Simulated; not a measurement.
Records of electronic-structure calculations.

```
! title: LaBi (invented, NiAs type): runs on the way to band edges
! method: DFT PBE, scalar-relativistic, plane waves, PAW
! program: unnamed code
! settings of one run: cutoff 420 eV, 12×12×6 k-mesh, Gaussian occupations, smearing width 0.1 eV
! cost: 3 runs, 2 min in all on 2 threads of Intel Xeon Platinum 8259CL at 2.50GHz (Skylake/Cascade Lake), shared host (the runs of this entry)
! notes: The structure was built from a prototype and need not be the compound’s stable phase. The program’s warnings: structure snapped to symmetry. Spin–orbit coupling is left out, which can shift and split bands of the heavier elements. The structure was built on a prototype and is not known to exist; its stability against other structures was not tested.
! volume per atom: 38.2 Å³
! gap on the k-mesh of the ground state: 0 eV
CELL_PARAMETERS angstrom
4.65001 0.00000 0.00000
-2.32500 4.02702 0.00000
0.00000 0.00000 8.16140
ATOMIC_POSITIONS crystal
La 0.00000 0.00000 0.00000
La 0.00000 0.00000 0.50000
Bi 0.33333 0.66667 0.25000
Bi 0.66667 0.33333 0.75000
```

[Launcher and loader lines and one remark on files are left out of these logs.]

[Logs are printed without paths, hosts, clocks, repeated set-up lines and the standing remarks that a program may print on its own settings, such as how far it seeks lower states.]

[Hosts, paths, dates, database ids (printed as entryN), source tags and the programs' standing remarks are cut or masked in the printed files.]
